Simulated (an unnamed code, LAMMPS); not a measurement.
# An extra electron or hole in amorphous 64SiO2-25Y2O3-11Al2O3 (mol %) (164 atoms), part 2 of 4

Aim: add and remove one electron in amorphous 64SiO2-25Y2O3-11Al2O3 (mol %) (164 atoms), with atoms held and relaxed, and read trapping energy and localisation.

unnamed code; Kohn-Sham DFT, PBE, PAW (set soft_1), plane waves.

The cell: 28 Si, 22 Y, 10 Al and 104 O. The quench rate of 1000 K/ps is many orders above laboratory rates. The starting topology of bonds comes from the classical model. Sampling is at Γ alone, for a cell whose shortest periodic width is 13 Å.

So far. Step 2 (Single point at the start): The r.m.s. force at the start is 0.78 eV/Å. Step 3 (Relaxation): The relaxation converged after 12 steps, 6.36 eV below its start, with a largest force component of 0.036 eV/Å.

## (4) Single point at the relaxed geometry

One more single point at the end of the walk gives the fuller output and checks the residual forces.

The input, input.yaml:

```yaml
crystal:
  lattice:
    - [13.14731, 0.0, 0.0]
    - [0.0, 13.14731, 0.0]
    - [0.0, 0.0, 13.14731]
  atoms:
    - { symbol: Si, position: [0.64073, 0.83787, 0.81864] }
    - { symbol: Si, position: [0.52504, 0.49681, 0.11899] }
    - { symbol: Si, position: [0.74701, 0.04016, 0.16594] }
    - { symbol: Si, position: [0.10754, 0.00169, 0.98073] }
    - { symbol: Si, position: [0.72813, 0.73185, 0.21182] }
    - { symbol: Si, position: [0.22535, 0.5056, 0.55934] }
    [... 152 atom lines left out ...]
    - { symbol: O, position: [0.9327, 0.19091, 0.80351] }
    - { symbol: O, position: [0.84801, 0.02544, 0.87689] }
    - { symbol: O, position: [0.34584, 0.02589, 0.19374] }
    - { symbol: O, position: [0.81932, 0.00643, 0.26149] }
    - { symbol: O, position: [0.5141, 0.71758, 0.45506] }
    - { symbol: O, position: [0.21364, 0.97171, 0.05549] }
kpoints:
  mp_grid: { grid: [1, 1, 1] }
hamiltonian:
  xc: pbe
  pseudopotentials: { kind: paw, paw: { folder: soft_1 } }
scf:
  occupations: { method: gaussian, width: 0.025 }
output:
  forces: true
  stress: true
  populations: true
  dos:
    method: { smearing: { sigma: 0.08 } }
    de: 0.1
    projected: { site_lists: { Al: [Al], O: [O], Si: [Si], "Y": ["Y"] } }
  eigenvalues: true
  write_density: true
  write_potential: true
  volumetric_format: npy
```

Run with:

```
$ dft run input.yaml --threads 4 --pin off --max-ram 15872MiB --backend cpu --events-out ev --progress --plain --runs-dir out
```

Numbers of over 12 decimals in the logs are rounded to 6 here.

Output:

```text
[...]
Crystal: 164 atoms, lattice volume = 2272.536 Å³
Basis set: ecut = 420 eV, 44299 PW (Γ), exchange–correlation on 180×180×180 points (8 copies of the dense FFT grid, shifted against one another)
Bands: 668, of which v1, the nominal top of the filled ones, is band 504 counted from 1 (503 counted from 0)
Symmetry: 1 space group operations
[...]
k-points: 1
[...]
SCF iter   1: F=—  HF=-167170.690739 eV  |F-HF|=—  |Δ(HF+E_count)|=         —  Δρ=8.70e-2  dr2=2.57e2  ethr=3.10e-3  ⟨swp⟩=6.0  Hψ=2486  notcnv=0  defer=149
[...]
SCF iter  15: F=-167093.109635 eV  HF=-167093.109635 eV  |F-HF|=6.20e-9  |Δ(HF+E_count)|=   7.54e-8  Δρ=8.94e-7  dr2=2.19e-8  ethr=9.92e-12  ⟨swp⟩=22.0  Hψ=6428  notcnv=0
SCF 1 converged in 15 iterations: F = -167093.109635 eV  dr2 = 2.19e-8
[...]
SCF converged after 15 iterations
Free energy (F): -167093.109635 eV
[...]
Internal energy: -167093.109635 eV  (E = F + TS)
E sigma→0 (E₀):  -167093.109635 eV
Fermi energy:    7.095562 eV
[...]
--- Forces (eV/Å), atoms counted from 1 ---
  atom   1  Si     0.02168128    -0.01798063    -0.00715072
  atom   2  Si     0.01776775     0.00808776     0.00588736
  atom   3  Si    -0.02197415     0.02122078    -0.01823155
  atom   4  Si    -0.01810947    -0.00204972    -0.00889342
  atom   5  Si     0.00220984     0.00654783    -0.00769657
  atom   6  Si    -0.02319193    -0.01807973    -0.00031517
  atom   7  Si     0.00830840    -0.02138640     0.01176392
  atom   8  Si    -0.00957442    -0.00857097     0.00140705
  atom   9  Si    -0.02652734     0.02158552    -0.00831344
  atom  10  Si     0.00538708    -0.01170997     0.01017444
  atom  11  Si    -0.00452588     0.00589074    -0.00034541
  atom  12  Si    -0.01221684     0.00940379     0.01550245
  atom  13  Si    -0.00278472     0.00620905     0.00206323
  atom  14  Si     0.01987272    -0.03356994     0.03690685
[...]
atom 163  O      0.00177817     0.00305344     0.01028054
  atom 164  O      0.00506625     0.00378615    -0.00363788
  max |Σ_I F_I| component: 6.54e-5 eV/Å
--- Stress (GPa, compression-positive) ---
       -0.590753      -0.262075       0.085027
       -0.262074       0.806400       0.557000
        0.085025       0.556998       0.015140
  P = ⅓ Tr σ = 0.0769 GPa (0.769 kbar)
--- Band table (eV) ---
[...]
--- Löwdin populations: 164 sites ---
  site symbol       q [e]
     0     Si      2.3453
     1     Si      2.4315
     2     Si      2.4130
[...]
163      O      6.7472
  spilling = 0.008716 (of n_electrons = 1008.000000)
```

Elapsed: 50 s, on 4 threads of Intel Xeon Platinum 8375C at 2.90GHz (Ice Lake), shared host; peak memory 3.9 GiB; 3.2 min of CPU time.

Numbers from this run:

| Property | Result |
| --- | --- |
| free energy | -167093.1096 eV |
| free energy per atom | -1018.8604 eV/atom |
| SCF cycles | 15 |
| pressure | 0.07693 GPa |
| r.m.s. force component | 0.00997 eV/Å |
| longest force | 0.0537 eV/Å |
| Fermi energy | 7.096 eV |
| gap (highest filled to lowest empty level) | 3.641 eV |
| spilling of the projection | 0.008716 |

Löwdin charges by element and coordination (they lack the spilled electrons, 0.054 e an atom on average):

| element | coordination | atoms | mean charge (e) | spread | least | most |
| --- | --- | --- | --- | --- | --- | --- |
| Al | all | 10 | 1.30 | 0.036 | 1.25 | 1.37 |
| Al | 4 | 7 | 1.31 | 0.0372 | 1.25 | 1.37 |
| Al | 5 | 3 | 1.28 | 0.0119 | 1.26 | 1.29 |
| O | all | 104 | -0.753 | 0.0346 | -0.832 | -0.621 |
| O | 2 | 30 | -0.755 | 0.0297 | -0.815 | -0.680 |
| O | 3 | 68 | -0.753 | 0.0353 | -0.832 | -0.621 |
| O | 4 | 6 | -0.733 | 0.0415 | -0.786 | -0.674 |
| Si | all | 28 | 1.63 | 0.033 | 1.57 | 1.69 |
| Y | all | 22 | 1.29 | 0.0655 | 1.16 | 1.41 |
| Y | 5 | 4 | 1.35 | 0.0527 | 1.28 | 1.40 |
| Y | 6 | 13 | 1.28 | 0.0604 | 1.16 | 1.41 |
| Y | 7 | 5 | 1.27 | 0.0657 | 1.17 | 1.34 |

Density of states as counts of states in windows of 1 eV (from the Fermi level), total and the larger projections:

| from (eV) | to (eV) | total | O p | Y d | Si p |
| --- | --- | --- | --- | --- | --- |
| -14 | -12 | 0.0 | 0.0 | 0.0 | 0.0 |
| -12 | -11 | 3.7 | 2.4 | 0.0 | 0.2 |
| -11 | -10 | 15.5 | 9.9 | 0.1 | 0.9 |
| -10 | -9 | 19.5 | 13.2 | 0.2 | 1.7 |
| -9 | -8 | 23.9 | 17.2 | 0.3 | 2.6 |
| -8 | -7 | 44.3 | 32.7 | 1.2 | 4.7 |
| -7 | -6 | 71.7 | 54.8 | 2.9 | 6.9 |
| -6 | -5 | 96.3 | 80.1 | 4.5 | 4.3 |
| -5 | -4 | 129.0 | 113.2 | 7.2 | 2.3 |
| -4 | -3 | 131.0 | 118.6 | 6.5 | 1.4 |
| -3 | -2 | 83.1 | 77.2 | 2.9 | 0.6 |
| -2 | -1 | 6.1 | 5.7 | 0.2 | 0.0 |
| -1 | 1 | 0.0 | 0.0 | 0.0 | 0.0 |
| 1 | 2 | 2.0 | 0.1 | 0.2 | 0.0 |
| 2 | 3 | 13.4 | 1.1 | 7.9 | 0.4 |
| 3 | 4 | 74.9 | 6.4 | 51.2 | 2.9 |
| 4 | 5 | 83.9 | 8.1 | 50.9 | 4.6 |

The curve was stored every 0.10 eV, coarse against its broadening of 0.08 eV, so these counts are rough.

Between -26 and -14 eV lie 340 more states.

The stored curve holds about 964 of the 1008 electrons; the rest, give or take the few that broadening carries across the Fermi level, lie in deeper levels below its range.

The levels nearest the highest filled one (over half full), pooled over k-points and spins:

| level less the highest filled one (eV) | occupation |
| --- | --- |
| -0.355 | 2 |
| -0.32 | 2 |
| -0.283 | 2 |
| -0.107 | 2 |
| -0.0561 | 2 |
| 0 | 2 |
| 3.64 | 0 |
| 4.29 | 0 |
| 4.39 | 0 |
| 4.45 | 0 |
| 4.58 | 0 |
| 4.62 | 0 |

Electrostatic potential energy in the bc plane at fractional x = 0.362, with atoms of Si and Y and Al and O within 0.2 Å of it. With pseudopotentials it is smooth inside the atoms' cores, unlike the true potential.

Ten even steps from '0' (-31 eV) to '9' (12 eV), each cell a mean:
```
8999842320144468656557511588998755557
8999831465630016569856300499999865568
9999988888873258756557766899999998889
9999999999999999887788888889999999999
9988898888999999999998877778999999999
8830155324789999999998876778999999988
8720031240489999999999888888899999988
9987772121589999999999999851278887447
9999987425899999999999999951132242003
9999996001799999999999999998611104458
9999886103899998668999999999741137899
9998631247898875126999999999862268999
9998315316888777779999999999820039999
9998611135358888999999999987653379999
9999876774238888999999997667556899999
9999999998788888999999960006777899999
9999999998752236899988761027899999999
9999999987400002789987567789999999999
2259999997400002789987778899999999997
0039999998752236899999889999999999885
7799999985578888999999989999999999888
9999999972379999999999998888622588889
9999999876789999977999987657300177788
8999998631268999887789987667755655557
```
Columns run along b (13.1 Å; values clipped at the 3rd and 97th percentile), rows up along c (13.1 Å). Atoms in or near the plane, at fractional coordinates: Si at (0.21, 0.71), Si at (0.17, 0.47), Y at (0.35, 0.24), Al at (0.50, 0.93), O at (0.22, 0.58), O at (0.68, 0.33), O at (0.83, 0.47), O at (0.09, 0.74), O at (0.81, 0.06), O at (0.35, 0.93), O at (0.64, 0.94).

Valence density in the bc plane at fractional x = 0.362, with atoms of Si and Y and Al and O within 0.2 Å of it. It is the smooth field of the valence electrons, not physical close to the nuclei.

Ten steps, logarithmic in the rise over the least value, from '0' (0.0 e/Å³) to '9' (7.2 e/Å³), each cell a mean:
```
2112577653457764222224688642222221233
1112578653479985311135799741011222222
0001344422357864222223466421012333211
0011111111123332223221122210012343210
1245432112111100112211112210001222110
2479864333321000001100122221110011111
2579975323321000000000012344431112332
3345543333210000000000002468753235775
4211124676420000000000001468764357997
2100136898521012222100001235543245665
0000136887521134664210000012344433321
0011234554211246776310000001357753100
0012322234432234554200000012479974100
0012332356764222221000001222467752100
0001122346775210000000135654333321000
0000000124543211111111368986322110000
0000000001346653223222358875211111000
4431000001478875323222234442100110112
8874100001478875311112222210000000135
8974200123456653110012333210000000236
5542101256653211122112454211233311124
2110001357753112344322333223588642111
1100011245542112455421122234799853222
2111234433333222344322344433566542233
```
Columns run along b (13.1 Å), rows up along c (13.1 Å). Atoms in or near the plane, at fractional coordinates: Si at (0.21, 0.71), Si at (0.17, 0.47), Y at (0.35, 0.24), Al at (0.50, 0.93), O at (0.22, 0.58), O at (0.68, 0.33), O at (0.83, 0.47), O at (0.09, 0.74), O at (0.81, 0.06), O at (0.35, 0.93), O at (0.64, 0.94).

The highest filled and lowest empty levels differ by 3.64 eV (at Γ alone); a semilocal functional tends to put such gaps too low. In a disordered cell it changes from sample to sample, and tail or defect levels can set it. Mean Löwdin charges: Al +1.30, O -0.75, Si +1.63, Y +1.29 e (they miss 0.87 % of the electrons, so they add up to more than the cell's charge). The largest share in the top eV of filled states is O p (94 % of the projected weight), and in the lowest eV of empty states Y d (53 % of the projected weight).

## (5) An extra electron, atoms held

The electron count changes by one with the atoms held: a vertical process, on a uniform background, with spin and a narrow Fermi–Dirac smearing. Its energy against the neutral cell hangs on the program's zero of potential.

The input, input.yaml:

```yaml
crystal:
  lattice:
    - [13.14731, 0.0, 0.0]
    - [0.0, 13.14731, 0.0]
    - [0.0, 0.0, 13.14731]
  atoms:
    [... the 164 atom lines of step 4 ...]
total_charge: -1
kpoints:
  mp_grid: { grid: [1, 1, 1] }
hamiltonian:
  xc: pbe
  pseudopotentials: { kind: paw, paw: { folder: soft_1 } }
scf:
  occupations: { method: fermi_dirac, width: 0.01 }
  lower_state_search: "off"
output:
  forces: true
  stress: true
  populations: true
  dos:
    method: { smearing: { sigma: 0.15 } }
    de: 0.1
    projected: { site_lists: { Al: [Al], O: [O], Si: [Si], "Y": ["Y"] } }
  eigenvalues: true
  write_density: true
  write_potential: true
  volumetric_format: npy
magnetization:
  spin_polarized: true
  initial_magnetization: 1
```

Output:

```text
[...]
Crystal: 164 atoms, lattice volume = 2272.536 Å³
Basis set: ecut = 420 eV, 44299 PW (Γ), exchange–correlation on 180×180×180 points (8 copies of the dense FFT grid, shifted against one another)
Bands: 669, of which v1, the nominal top of the filled ones, is band 505 counted from 1 (504 counted from 0)
Symmetry: 1 space group operations
[...]
k-points: 1
[...]
Starting moments: Σ|m| = 1 μB on 164 of 164 sites
[...]
SCF iter   1: F=—  HF=-167161.780676 eV  |F-HF|=—  |Δ(HF+E_count)|=         —  Δρ=4.28e-2 (↑4.27e-2 ↓4.28e-2)  dr2=2.61e2  dr2_m=7.79e-2  M=1.000 μB ∫|m|=1.056 μB  β_m=1.00  ethr=3.10e-3  ⟨swp⟩=6.0  Hψ=4978  notcnv=0  defer=300
[...]
spin=Collinear: Resta preconditioning applied to the charge; magnetization (m = ρ↑ − ρ↓) channel mixes plain (no charge-response kernel on spin).
SCF iter   2: F=—  HF=-167115.328762 eV  |F-HF|=—  |Δ(HF+E_count)|=         —  Δρ=2.45e-2 (↑2.45e-2 ↓2.45e-2)  dr2=1.09e2  dr2_m=5.08e-3  M=1.000 μB ∫|m|=1.079 μB  β_m=0.30  ethr=3.10e-3  ⟨swp⟩=3.0  Hψ=2318  notcnv=0  defer=314
[...]
SCF iter   8: F=—  HF=-167084.185844 eV  |F-HF|=—  |Δ(HF+E_count)|=   4.11e-2  Δρ=6.44e-4 (↑5.51e-4 ↓6.44e-4)  dr2=1.82e-2  dr2_m=3.69e-3  M=0.512 μB ∫|m|=0.565 μB  β_m=0.30  ethr=5.22e-6  ⟨swp⟩=4.5  Hψ=1789  notcnv=0  defer=314
[...]
spin-set hold released at iteration 8 (site moments contracting): the magnetisation degrees of freedom join the quasi-Newton model from the next iteration; the mixer history was flushed
SCF iter   9: F=—  HF=-167084.194205 eV  |F-HF|=—  |Δ(HF+E_count)|=   8.36e-3  Δρ=4.72e-4 (↑4.15e-4 ↓4.72e-4)  dr2=1.07e-2  dr2_m=2.11e-3  M=0.589 μB ∫|m|=0.634 μB  β_m=0.65  ethr=1.80e-6  ⟨swp⟩=2.5  Hψ=2022  notcnv=0  defer=314
[...]
SCF iter  19: F=-167084.215607 eV  HF=-167084.215607 eV  |F-HF|=5.24e-9  |Δ(HF+E_count)|=   1.86e-8  Δρ=4.57e-7 (↑4.57e-7 ↓4.04e-7)  dr2=2.22e-8  dr2_m=2.27e-10  M=0.918 μB ∫|m|=0.969 μB  ethr=9.91e-12  ⟨swp⟩=8.5  Hψ=7166  notcnv=0
SCF 1 converged in 19 iterations: F = -167084.215607 eV  dr2 = 2.22e-8
[...]
SCF converged after 19 iterations
Magnetization: 0.9183 μB (504.9591 up, 504.0409 down)
Absolute magnetization: 0.9685 μB (∫|ρ↑−ρ↓|, with the PAW one-centre terms)
[...]
Per-site moments (μB) at R_I (Å): [(0.000614724, 0.670219), (0.000296704, 0.664894), (0.00113125, 0.673133), (0.000481516, 0.659885789024), (0.000279872, 0.671045), [...]
Free energy (F): -167084.215607 eV
[...]
Internal energy: -167084.212195 eV  (E = F + TS)
E sigma→0 (E₀):  -167084.213901 eV
Entropy (-TS):   -0.003413 eV (-0.021 meV/atom)
Fermi energy:    8.904119 eV
[...]
--- Forces (eV/Å), atoms counted from 1 ---
  atom   1  Si     0.04377144    -0.01367322    -0.01494788
  atom   2  Si     0.07166188    -0.07902349     0.06936542
  atom   3  Si     0.02525984     0.15170811     0.06359238
  atom   4  Si    -0.05943124     0.09313279     0.07886926
  atom   5  Si     0.07424784    -0.00052272     0.01260371
  atom   6  Si    -0.07522678    -0.03733734    -0.02439980
  atom   7  Si     0.05634199     0.04569208     0.07791614
  atom   8  Si    -0.04262320     0.00196018    -0.00110568
  atom   9  Si     0.03318820     0.03826966    -0.08446238
  atom  10  Si     0.04834787    -0.05117309    -0.02215431
  atom  11  Si     0.12243378     0.08963784    -0.10246667
  atom  12  Si     0.08320810     0.16599032    -0.12030270
  atom  13  Si    -0.04168241    -0.00073075    -0.02891742
  atom  14  Si     0.07610814     0.00838943    -0.02170081
[...]
atom 163  O     -0.00668670     0.00577264     0.02327065
  atom 164  O      0.05782298    -0.05268717    -0.06679120
  max |Σ_I F_I| component: 9.51e-5 eV/Å
--- Stress (GPa, compression-positive) ---
       -0.509789      -0.243420       0.064694
       -0.243419       0.797805       0.537587
        0.064692       0.537585       0.039373
  P = ⅓ Tr σ = 0.1091 GPa (1.091 kbar)
--- Band table (eV) ---
[...]
--- Löwdin populations: 164 sites ---
  site symbol       q [e]    m [muB]
     0     Si      2.3503     0.0034
     1     Si      2.4349     0.0024
     2     Si      2.4207     0.0074
[...]
163      O      6.7495     0.0021
  spilling = 0.008761 (of n_electrons = 1009.000000)
```

Run time: 1.9 min. Hardware: 4 threads; peak memory 6.8 GiB.

An extra electron, atoms held: the energy stands 8.89 eV above that of the reference, with a moment of 0.92 μB.

The levels nearest the highest filled one (over half full), pooled over k-points and spins:

| level less the highest filled one (eV) | occupation |
| --- | --- |
| -3.70 | 1 |
| -3.65 | 1 |
| -3.65 | 1 |
| 0 | 0.959 |
| 0.0631 | 0.041 |
| 0.634 | 0 |
| 0.723 | 0 |
| 0.752 | 0 |

Spin density in the bc plane at fractional x = 0.362, with atoms of Si and Y and Al and O within 0.2 Å of it.

Ten even steps from '0' (-0.29 × 1e-3 e/Å³) to '9' (2.02 × 1e-3 e/Å³), each cell a mean:
```
3321112111112311233331285112211122234
5431111111116831222221260012222112356
5432111111111211111221110122221111245
5421111122111111111222222222221111245
5311111222111222211223333223222112356
3139611222112222222234443222222222355
2136201222222222222333432211112221222
1111112212222222222333222100211111211
1111111111122222222222221113411112521
1112112991111221112222211111112211101
1222211541112211111112111112221122211
2222331111122211221111111121114311122
1122322221111211111111111121138721111
1112222211111222111111111112111111111
1111222211111122221111111111232211111
1111122211111112221122113641233211111
1111112221111211111223213851122111111
1111112222114531111234421111122111111
0011111222125621122223332222222222110
1321111111112211222211111122222222111
1111111111111111111111111111111122211
1111111111001111111111111121112112221
2211111111111111111111111221159412222
2221111112221111122321111122122111222
```
Columns run along b (13.1 Å), rows up along c (13.1 Å). Atoms in or near the plane, at fractional coordinates: Si at (0.21, 0.71), Si at (0.17, 0.47), Y at (0.35, 0.24), Al at (0.50, 0.93), O at (0.22, 0.58), O at (0.68, 0.33), O at (0.83, 0.47), O at (0.09, 0.74), O at (0.81, 0.06), O at (0.35, 0.93), O at (0.64, 0.94).

[end of part 2 of 4]

[Logs are printed without paths, hosts, clocks, repeated set-up lines and the standing remarks that a program may print on its own settings, such as how far it seeks lower states.]

[Hosts, paths, dates, database ids (printed as entryN), source tags and the programs' standing remarks are cut or masked in the printed files.]
